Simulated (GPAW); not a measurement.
Computed results, one entry a study.

**WGe2P4 monolayer: work function by functional and basis**

The cell holds 7 atoms: 4 P, 2 Ge and 1 W. Its edges and angles: a = 3.541 Å, b = 3.541 Å, c = 27.706 Å, α = 90.0°, β = 90.0°, γ = 120.0°. Vacuum lies along c.

```xyz
7
Lattice="3.5413 0.0000 0.0000 -1.7706 3.0668 0.0000 0.0000 0.0000 27.7057" Properties=species:S:1:pos:R:3
P     0.0000    0.0000    9.0000
Ge    0.0000    2.0445   10.1061
P     0.0000    2.0445   12.4605
W     0.0000    0.0000   13.8528
P     0.0000    2.0445   15.2452
Ge    0.0000    2.0445   17.5995
P     0.0000    0.0000   18.7057
```

```yaml
method: GPAW, PAW setups; slab in vacuum (and 2 further levels or steps)
program: GPAW 26.7.0
settings_of_one_run: mode pw, cutoff 400 eV, PBE, k mesh (9, 9), fermi-dirac smearing, smearing width 0.05 eV, nbands 200, dipole on, probe 6.8 Å, vac 9 Å
cost: 10 runs, 43 min in all on 1 thread of Arm Neoverse V2, shared host (the runs of this entry)
notes: Work functions of a gapped slab move with the place of the Fermi level in the gap; over the runs without a planted fault the highest filled level on the mesh lies 5.15 (lcao) to 5.73 eV (vdW-DF2) under the upper vacuum level. The layer’s cell and atoms come from the relaxation; spin-orbit coupling and temperature are left out.
work_function_upper_and_lower_face_fermi_level_placed_in_the_gap_by_the_smearing: 5.045 and 5.031 eV
ionisation_energy_from_the_upper_face_highest_filled_level_on_the_mesh: 5.39 eV
electron_affinity_from_the_upper_face_lowest_empty_kohn_sham_level_on_the_mesh: 4.75 eV
dipole_along_the_normal: 9.4e-4 e Å, near the numerical noise
```

With plane waves and PBE the ionisation energy from the upper face is 5.39 eV and the Kohn-Sham electron affinity 4.75 eV. The levels nearest the Fermi level on the mesh lie 0.638 eV apart, so the slab is gapped there: the smearing puts the Fermi level inside the gap, and from either face the ionisation energy is the work function plus 0.34 eV. Both are Kohn-Sham levels on the mesh, and semilocal gaps are too small, so the affinity tends to come out too large and the ionisation energy too small.

[Logs are printed without paths, hosts, clocks, repeated set-up lines and the standing remarks that a program may print on its own settings, such as how far it seeks lower states.]

[Hosts, paths, dates, database ids (printed as entryN), source tags and the programs' standing remarks are cut or masked in the printed files.]
